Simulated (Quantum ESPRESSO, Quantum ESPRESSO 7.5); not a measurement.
# 1T-PtTe2, 1 layer: vacuum convergence

Which setting serves for 1T-PtTe2, 1 layer? The runs below step through one kind of setting.

Method: plane-wave DFT, PBE, GBRV ultrasoft pseudopotentials, in Quantum ESPRESSO 7.5.

### 1. Set-up

The cell holds 3 atoms: 2 Te and 1 Pt. Its edges and angles: a = 4.020 Å, b = 4.020 Å, c = 26.448 Å, α = 90.0°, β = 90.0°, γ = 120.0°. It derives from PtTe2. Vacuum lies along c.

### 2. SCF with pw.x: 24 Å of vacuum

The first run is the reference of the series.

c0.in reads:

```
&control
  prefix = 'c0'
  outdir = './out'
  pseudo_dir = './pseudo'
  calculation = 'scf'
  tprnfor = .true.
/
&system
  ibrav = 0
  nat = 3
  ntyp = 2
  ecutwfc = 40
  ecutrho = 200
  occupations = 'smearing'
  smearing = 'fd'
  degauss = 0.004
/
&electrons
  conv_thr = 1e-07
  mixing_beta = 0.4
  electron_maxstep = 120
  mixing_mode = 'local-TF'
/
ATOMIC_SPECIES
  Te  127.6000  te_pbe_v1.uspp.F.UPF
  Pt  195.0840  pt_pbe_v1.4.uspp.F.UPF
CELL_PARAMETERS angstrom
  4.02000000000000 0.00000000000000 0.00000000000000
  -2.01000000000000 3.48142212321344 0.00000000000000
  0.00000000000000 0.00000000000000 26.44832677557552
ATOMIC_POSITIONS crystal
  Te  0.666666666667 0.333333333333 0.453714902339
  Pt  0.000000000000 0.000000000000 0.500000000000
  Te  0.333333333333 0.666666666667 0.546285097661
K_POINTS automatic
  6 6 1 0 0 0
```

Launch:

```
OMP_NUM_THREADS=1 mpirun -n 4 pw.x -nk 2 -in c0.in > c0.out
```

Log:

```text
Program PWSCF v.7.5 starts
[citation notice left out]

     Parallel version (MPI & OpenMP), running on       4 processor cores
     Number of MPI processes:                 4
     Threads/MPI process:                     1

     MPI processes distributed on     1 nodes
[...]
Current dimensions of program PWSCF are:
     Max number of different atomic species (ntypx) = 10
     Max number of k-points (npk) =  40000
     Max angular momentum in pseudopotentials (lmaxx) =  4
     Message from routine setup:
     using ibrav=0 with symmetry is DISCOURAGED, use correct ibrav instead

     K-points division:     npool     =       2
     R & G space division:  proc/nbgrp/npool/nimage =       2
     Subspace diagonalization in iterative solution of the eigenvalue problem:
     a serial algorithm will be used

     Parallelization info
     --------------------
     sticks:   dense  smooth     PW     G-vecs:    dense   smooth      PW
     Min         402     323     93                59582    42727    6845
     Max         403     326     94                59587    42734    6866
     Sum         805     649    187               119169    85461   13711

     Using Slab Decomposition

     bravais-lattice index     =            0
     lattice parameter (alat)  =       7.5967  a.u.
     unit-cell volume          =    2497.9143 (a.u.)^3
     number of atoms/cell      =            3
     number of atomic types    =            2
     number of electrons       =        28.00
     number of Kohn-Sham states=           18
     kinetic-energy cutoff     =      40.0000  Ry
     charge density cutoff     =     200.0000  Ry
     scf convergence threshold =      1.0E-07
     mixing beta               =       0.4000
     number of iterations used =            8  local-TF  mixing
     Exchange-correlation=  SLA  PW   PBX  PBC
                           (   1   4   3   4   0   0   0)

     celldm(1)=   7.596699  celldm(2)=   0.000000  celldm(3)=   0.000000
     celldm(4)=   0.000000  celldm(5)=   0.000000  celldm(6)=   0.000000

     crystal axes: (cart. coord. in units of alat)
               a(1) = (   1.000000   0.000000   0.000000 )
               a(2) = (  -0.500000   0.866025   0.000000 )
               a(3) = (   0.000000   0.000000   6.579186 )

     reciprocal axes: (cart. coord. in units 2 pi/alat)
               b(1) = (  1.000000  0.577350 -0.000000 )
               b(2) = (  0.000000  1.154701  0.000000 )
               b(3) = (  0.000000 -0.000000  0.151994 )

     PseudoPot. # 1 for Te read from file:
     ./pseudo/te_pbe_v1.uspp.F.UPF
     Pseudo is Ultrasoft + core correction, Zval =  6.0
     Generated by new atomic code, or converted to UPF format
     Using radial grid of  891 points,  5 beta functions with:
                l(1) =   0
                l(2) =   0
                l(3) =   1
                l(4) =   1
                l(5) =   2
     Q(r) pseudized with  6 coefficients,  rinner =    1.800   1.800   1.800
                                                       1.800   1.800

     PseudoPot. # 2 for Pt read from file:
     ./pseudo/pt_pbe_v1.4.uspp.F.UPF
     Pseudo is Ultrasoft + core correction, Zval = 16.0
     Generated by new atomic code, or converted to UPF format
     Using radial grid of  985 points,  6 beta functions with:
                l(1) =   0
                l(2) =   0
                l(3) =   1
                l(4) =   1
                l(5) =   2
                l(6) =   2
     Q(r) pseudized with  8 coefficients,  rinner =    1.300   1.300   1.300
                                                       1.300   1.300

     atomic species   valence    mass     pseudopotential
     Te                6.00   127.60000     Te( 1.00)
     Pt               16.00   195.08400     Pt( 1.00)

     12 Sym. Ops., with inversion, found

   Cartesian axes

     site n.     atom                  positions (alat units)
         1        Te     tau(   1) = (   0.5000000   0.2886751   2.9850746  )
         2        Pt     tau(   2) = (   0.0000000   0.0000000   3.2895929  )
         3        Te     tau(   3) = (  -0.0000000   0.5773503   3.5941111  )

     number of k points=     7  Fermi-Dirac smearing, width (Ry)=  0.0040
                       cart. coord. in units 2pi/alat
        k(    1) = (   0.0000000   0.0000000   0.0000000), wk =   0.0555556
        k(    2) = (   0.0000000   0.1924501   0.0000000), wk =   0.3333333
        k(    3) = (   0.0000000   0.3849002   0.0000000), wk =   0.3333333
        k(    4) = (   0.0000000  -0.5773503   0.0000000), wk =   0.1666667
        k(    5) = (   0.1666667   0.2886751   0.0000000), wk =   0.3333333
        k(    6) = (   0.1666667   0.4811252   0.0000000), wk =   0.6666667
        k(    7) = (   0.3333333   0.5773503   0.0000000), wk =   0.1111111

     Dense  grid:   119169 G-vectors     FFT dimensions: (  36,  36, 225)

     Smooth grid:    85461 G-vectors     FFT dimensions: (  32,  32, 216)

     Estimated max dynamical RAM per process >     136.53 MB

     Estimated total dynamical RAM >     517.03 MB

     Initial potential from superposition of free atoms

     starting charge      27.4996, renormalised to      28.0000

     negative rho (up, down):  1.847E-01 0.000E+00
     Starting wfcs are   20 randomized atomic wfcs

     total cpu time spent up to now is        0.6 secs

     per-process dynamical memory:    48.0 Mb

     Self-consistent Calculation

     iteration #  1     ecut=    40.00 Ry     beta= 0.40
     Davidson diagonalization with overlap
     ethr =  1.00E-02,  avg # of iterations =  5.1

     negative rho (up, down):  1.679E-01 0.000E+00

     total cpu time spent up to now is        1.7 secs

     total energy              =    -263.73231787 Ry
     estimated scf accuracy    <       1.75119032 Ry

     iteration #  2     ecut=    40.00 Ry     beta= 0.40
[...]
negative rho (up, down):  1.607E-01 0.000E+00

[...]
total energy              =    -263.64132144 Ry
     estimated scf accuracy    <       0.43902453 Ry

     iteration #  3     ecut=    40.00 Ry     beta= 0.40
[...]
negative rho (up, down):  1.707E-01 0.000E+00

[...]
total energy              =    -263.73119255 Ry
     estimated scf accuracy    <       0.01324647 Ry

     iteration #  4     ecut=    40.00 Ry     beta= 0.40
[...]
negative rho (up, down):  1.782E-01 0.000E+00

[...]
total energy              =    -263.73447026 Ry
     estimated scf accuracy    <       0.00295605 Ry

     iteration #  5     ecut=    40.00 Ry     beta= 0.40
[...]
negative rho (up, down):  1.761E-01 0.000E+00

[...]
total energy              =    -263.73355540 Ry
     estimated scf accuracy    <       0.00263800 Ry

     iteration #  6     ecut=    40.00 Ry     beta= 0.40
[...]
negative rho (up, down):  1.754E-01 0.000E+00

[...]
total energy              =    -263.73405979 Ry
     estimated scf accuracy    <       0.00015189 Ry

     iteration #  7     ecut=    40.00 Ry     beta= 0.40
[...]
negative rho (up, down):  1.751E-01 0.000E+00

[...]
total energy              =    -263.73408070 Ry
     estimated scf accuracy    <       0.00004600 Ry

     iteration #  8     ecut=    40.00 Ry     beta= 0.40
[...]
negative rho (up, down):  1.729E-01 0.000E+00

[...]
total energy              =    -263.73403491 Ry
     estimated scf accuracy    <       0.00005044 Ry

     iteration #  9     ecut=    40.00 Ry     beta= 0.40
[...]
negative rho (up, down):  1.726E-01 0.000E+00

[...]
total energy              =    -263.73403689 Ry
     estimated scf accuracy    <       0.00001273 Ry

     iteration # 10     ecut=    40.00 Ry     beta= 0.40
[...]
negative rho (up, down):  1.719E-01 0.000E+00

[...]
total energy              =    -263.73402794 Ry
     estimated scf accuracy    <       0.00001428 Ry

     iteration # 11     ecut=    40.00 Ry     beta= 0.40
[...]
negative rho (up, down):  1.718E-01 0.000E+00

[...]
total energy              =    -263.73403164 Ry
     estimated scf accuracy    <       0.00000214 Ry

     iteration # 12     ecut=    40.00 Ry     beta= 0.40
[...]
negative rho (up, down):  1.718E-01 0.000E+00

[...]
total energy              =    -263.73403156 Ry
     estimated scf accuracy    <       0.00000082 Ry

     iteration # 13     ecut=    40.00 Ry     beta= 0.40
[...]
negative rho (up, down):  1.718E-01 0.000E+00

[...]
End of self-consistent calculation

          k = 0.0000 0.0000 0.0000 ( 10751 PWs)   bands (ev):

   -55.1692 -55.1692 -54.9511 -15.3995 -12.5184  -7.6865  -7.6865  -6.9952
    -5.4749  -5.4749  -3.4134  -2.2777  -1.9996  -1.9996   0.7499   0.7499
     1.9190   2.1605

          k = 0.0000 0.1925 0.0000 ( 10673 PWs)   bands (ev):

   -55.1705 -55.1695 -54.9509 -15.0788 -12.6121  -7.6324  -7.4974  -6.7834
    -5.7567  -5.6089  -4.1608  -2.6773  -2.4079  -1.7470  -0.6544   0.4941
     2.4932   2.6867

          k = 0.0000 0.3849 0.0000 ( 10673 PWs)   bands (ev):

   -55.1732 -55.1701 -54.9505 -14.2378 -12.8658  -7.7903  -7.0998  -6.7491
    -5.9920  -5.6500  -4.8545  -3.8118  -3.5765  -2.3633  -0.4226   0.5770
     1.6938   3.4181

          k = 0.0000-0.5774 0.0000 ( 10662 PWs)   bands (ev):

   -55.1746 -55.1704 -54.9503 -13.3506 -13.3372  -8.5166  -6.9394  -6.1757
    -5.9568  -5.2089  -5.1222  -4.5630  -4.2559  -3.1710   0.1603   0.6967
     1.5206   3.3068

          k = 0.1667 0.2887 0.0000 ( 10675 PWs)   bands (ev):

   -55.1723 -55.1702 -54.9506 -14.4945 -12.7753  -7.4695  -7.2460  -6.7705
    -5.9912  -5.8689  -4.9302  -3.3709  -3.3134  -1.7284  -0.4614  -0.3633
     3.0079   3.2124

          k = 0.1667 0.4811 0.0000 ( 10670 PWs)   bands (ev):

   -55.1739 -55.1711 -54.9503 -13.6208 -13.0470  -8.1037  -7.1445  -6.7146
    -5.8576  -5.6706  -5.1603  -4.4718  -3.7398  -2.8254  -0.3800   0.1204
     2.4877   4.0449

[...]
the Fermi energy is    -1.1785 ev

!    total energy              =    -263.73403174 Ry
     estimated scf accuracy    <       0.00000003 Ry
     smearing contrib. (-TS)   =      -0.00000207 Ry
     internal energy E=F+TS    =    -263.73402967 Ry

     The total energy is F=E-TS. E is the sum of the following terms:
     one-electron contribution =   -1320.40145932 Ry
     hartree contribution      =     662.30184296 Ry
     xc contribution           =     -85.96905995 Ry
     ewald contribution        =     480.33464663 Ry

     convergence has been achieved in  13 iterations

     negative rho (up, down):  1.718E-01 0.000E+00

     Forces acting on atoms (cartesian axes, Ry/au):

     atom    1 type  1   force =     0.00000000    0.00000000   -0.08487001
     atom    2 type  2   force =     0.00000000    0.00000000    0.00000000
     atom    3 type  1   force =    -0.00000000   -0.00000000    0.08487001

     Total force =     0.120024     Total SCF correction =     0.000245

[...]
=------------------------------------------------------------------------------=
   JOB DONE.
=------------------------------------------------------------------------------=
```

The job ended after 14 s (4 MPI ranks of Arm Neoverse V2, shared host; peak memory 0.6 GiB; 54 s of CPU time).

Numbers from this step:

```
free energy                          : -3588.2843 eV
Fermi energy                         : -1.179 eV
valence top, on the run's zero       : -1.728 eV
conduction bottom, on the run's zero : -0.6544 eV
gap by band count                    : 1.074 eV
```

The program's own clock; routines nest. Time by routine:

```csv
routine,wall time (s),calls
PWSCF,12.98,1
electrons,12.07,1
c_bands,4.45,13
cegterg,4.13,52
h_psi,3.16,246
mix_rho,2.83,13
fftw,2.74,5558
vloc_psi,2.65,246
sum_band,2.51,13
newd,1.77,14
ffts,1.44,1503
v_of_rho,0.62,14
init_run,0.53,1
calbec,0.36,314
```

The run needed 13 iterations to bring the estimated error under 1e-07 Ry; the largest force on any atom, held or free, is 2.18 eV/Å, so this geometry is far from relaxed and its levels are not those of the real material.

### 3. Electrostatic potential

plot_num = 11 writes the bare and Hartree potential. It leaves out exchange and correlation, which fade slowly, so it flattens close to the surface.

c0.pot.in reads:

```
&inputpp
  prefix = 'c0'
  outdir = './out'
  filplot = 'c0.pot.dat'
  plot_num = 11
/
```

Launch:

```
OMP_NUM_THREADS=1 mpirun -n 4 pp.x -in c0.pot.in > c0.pot.out
```

Log:

```text
[banner, memory and clock lines left out]
Program POST-PROC v.7.5 starts

          URL

     ./out/c0.save/

     IMPORTANT: XC functional enforced from input :
     Exchange-correlation= PBE
                           (   1   4   3   4   0   0   0)
     Any further DFT definition will be discarded
     Please, verify this is what you really want

     negative rho (up, down):  1.718E-01 0.000E+00

     Calling punch_plot, plot_num =  11
     Writing data to file  c0.pot.dat
     Message from routine chdens:
     namelist plot not found or invalid, exiting
```

It took 1 s on 4 MPI ranks; peak memory 0.13 GiB; 3.7 s of CPU time.

This step gave:

| Item | Value |
| --- | --- |
| potential in the middle of the vacuum, over the valence top | 4.817 eV |

Electrostatic potential energy of an electron; zero at the highest filled level of the SCF mesh. Potential energy, planar mean against z:

```csv
z (Å),"potential energy, planar mean (eV)"
0.0,4.82
0.5,4.82
1.0,4.82
1.5,4.82
2.0,4.82
2.5,4.82
3.0,4.82
3.5,4.82
4.0,4.82
4.5,4.82
5.0,4.82
5.5,4.82
6.0,4.82
6.5,4.82
7.0,4.82
7.5,4.82
8.0,4.81
8.5,4.81
9.0,4.80
9.5,4.75
10.0,4.57
10.5,3.91
11.0,1.71
11.5,8.66
12.0,16.7
12.5,3.81
13.0,-12.3
13.5,-11.9
14.0,6.07
14.5,16.6
15.0,7.27
15.5,1.96
16.0,4.03
16.5,4.60
17.0,4.76
17.5,4.80
18.0,4.81
18.5,4.81
19.0,4.82
19.5,4.82
20.0,4.82
20.5,4.82
21.0,4.82
21.5,4.82
22.0,4.82
22.5,4.82
23.0,4.82
23.5,4.82
24.0,4.82
24.5,4.82
25.0,4.82
25.5,4.82
26.0,4.82
```

Inside the slab this potential holds the local part of the pseudopotentials, which can be repulsive at the nuclei; only its value in the vacuum has a meaning of its own.

### 4. Self-consistent run: 18 Å of vacuum

c2.in is the input of step 2 with these lines changed:

```diff
@@ -1,3 +1,3 @@
 &control
-  prefix = 'c0'
+  prefix = 'c2'
   outdir = './out'
@@ -29,7 +29,7 @@
   -2.01000000000000 3.48142212321344 0.00000000000000
-  0.00000000000000 0.00000000000000 26.44832677557552
+  0.00000000000000 0.00000000000000 20.44832677557552
 ATOMIC_POSITIONS crystal
-  Te  0.666666666667 0.333333333333 0.453714902339
+  Te  0.666666666667 0.333333333333 0.440133811376
   Pt  0.000000000000 0.000000000000 0.500000000000
-  Te  0.333333333333 0.666666666667 0.546285097661
+  Te  0.333333333333 0.666666666667 0.559866188624
 K_POINTS automatic
```

Launch:

```
OMP_NUM_THREADS=1 mpirun -n 4 pw.x -nk 2 -in c2.in > c2.out
```

Log:

```text
[banner, memory and clock lines left out]
Program PWSCF v.7.5 starts
[...]
Message from routine setup:
[...]
number of electrons       =        28.00
     number of Kohn-Sham states=           18
     kinetic-energy cutoff     =      40.0000  Ry
     charge density cutoff     =     200.0000  Ry
[...]
number of k points=     7  Fermi-Dirac smearing, width (Ry)=  0.0040
[...]
Dense  grid:    92177 G-vectors     FFT dimensions: (  36,  36, 180)
[...]
negative rho (up, down):  1.795E-01 0.000E+00
     Starting wfcs are   20 randomized atomic wfcs
[...]
negative rho (up, down):  1.667E-01 0.000E+00
[...]
estimated scf accuracy    <       1.75505161 Ry
[...]
negative rho (up, down):  1.618E-01 0.000E+00
[...]
estimated scf accuracy    <       0.43775316 Ry
[...]
negative rho (up, down):  1.699E-01 0.000E+00
[...]
estimated scf accuracy    <       0.01280870 Ry
[...]
negative rho (up, down):  1.761E-01 0.000E+00
[...]
estimated scf accuracy    <       0.00302006 Ry
[...]
negative rho (up, down):  1.743E-01 0.000E+00
[...]
estimated scf accuracy    <       0.00264569 Ry
[...]
negative rho (up, down):  1.728E-01 0.000E+00
[...]
estimated scf accuracy    <       0.00015438 Ry
[...]
negative rho (up, down):  1.725E-01 0.000E+00
[...]
estimated scf accuracy    <       0.00004113 Ry
[...]
negative rho (up, down):  1.703E-01 0.000E+00
[...]
estimated scf accuracy    <       0.00004619 Ry
[...]
negative rho (up, down):  1.702E-01 0.000E+00
[...]
estimated scf accuracy    <       0.00000312 Ry
[...]
negative rho (up, down):  1.699E-01 0.000E+00
[...]
estimated scf accuracy    <       0.00000409 Ry
[...]
negative rho (up, down):  1.699E-01 0.000E+00
[...]
estimated scf accuracy    <       0.00000018 Ry
[...]
negative rho (up, down):  1.700E-01 0.000E+00
[...]
estimated scf accuracy    <       0.00000012 Ry
[...]
negative rho (up, down):  1.700E-01 0.000E+00
[...]
the Fermi energy is    -0.2725 ev
!    total energy              =    -263.73403551 Ry
     estimated scf accuracy    <          8.5E-09 Ry
     smearing contrib. (-TS)   =      -0.00000207 Ry
     internal energy E=F+TS    =    -263.73403344 Ry
[...]
one-electron contribution =    -955.05640641 Ry
     hartree contribution      =     480.56019740 Ry
     xc contribution           =     -85.96898081 Ry
     ewald contribution        =     296.73115637 Ry
     convergence has been achieved in  13 iterations
     negative rho (up, down):  1.700E-01 0.000E+00
[...]
Total force =     0.120056     Total SCF correction =     0.000082
[...]
```

Elapsed: 10 s, on 4 MPI ranks; peak memory 0.51 GiB.

Numbers from this step:

| Property | Result |
| --- | --- |
| free energy | -3588.2844 eV |
| Fermi energy | -0.2725 eV |
| valence top, on the run's zero | -0.8225 eV |
| conduction bottom, on the run's zero | 0.2516 eV |

The program's own clock; routines nest. Time by routine:

```csv
routine,wall time (s),calls
PWSCF,9.63,1
electrons,8.88,1
c_bands,3.27,13
cegterg,2.97,52
h_psi,2.2,245
mix_rho,1.93,13
sum_band,1.89,13
fftw,1.86,5636
vloc_psi,1.81,245
newd,1.4,14
ffts,0.9,1503
v_of_rho,0.49,14
init_run,0.43,1
calbec,0.27,313
```

### 5. Electrostatic potential

c2.pot.in reads:

```
&inputpp
  prefix = 'c2'
  outdir = './out'
  filplot = 'c2.pot.dat'
  plot_num = 11
/
```

Launch:

```
OMP_NUM_THREADS=1 mpirun -n 4 pp.x -in c2.pot.in > c2.pot.out
```

It took 0.95 s on 4 MPI ranks; peak memory 0.11 GiB; 3.5 s of CPU time.

Counted from each run's own zero (the valence top), the vacuum level differs from the first run's by +0 meV.

(Continued in part 2 of 2.)

[Logs are printed without paths, hosts, clocks, repeated set-up lines and the standing remarks that a program may print on its own settings, such as how far it seeks lower states.]

[Hosts, paths, dates, database ids (printed as entryN), source tags and the programs' standing remarks are cut or masked in the printed files.]

[Maps of the electrostatic potential energy from the unnamed code leave out the sawtooth potential of an applied field or a dipole correction, so their vacuum need not be flat; planar profiles and work functions include it.]
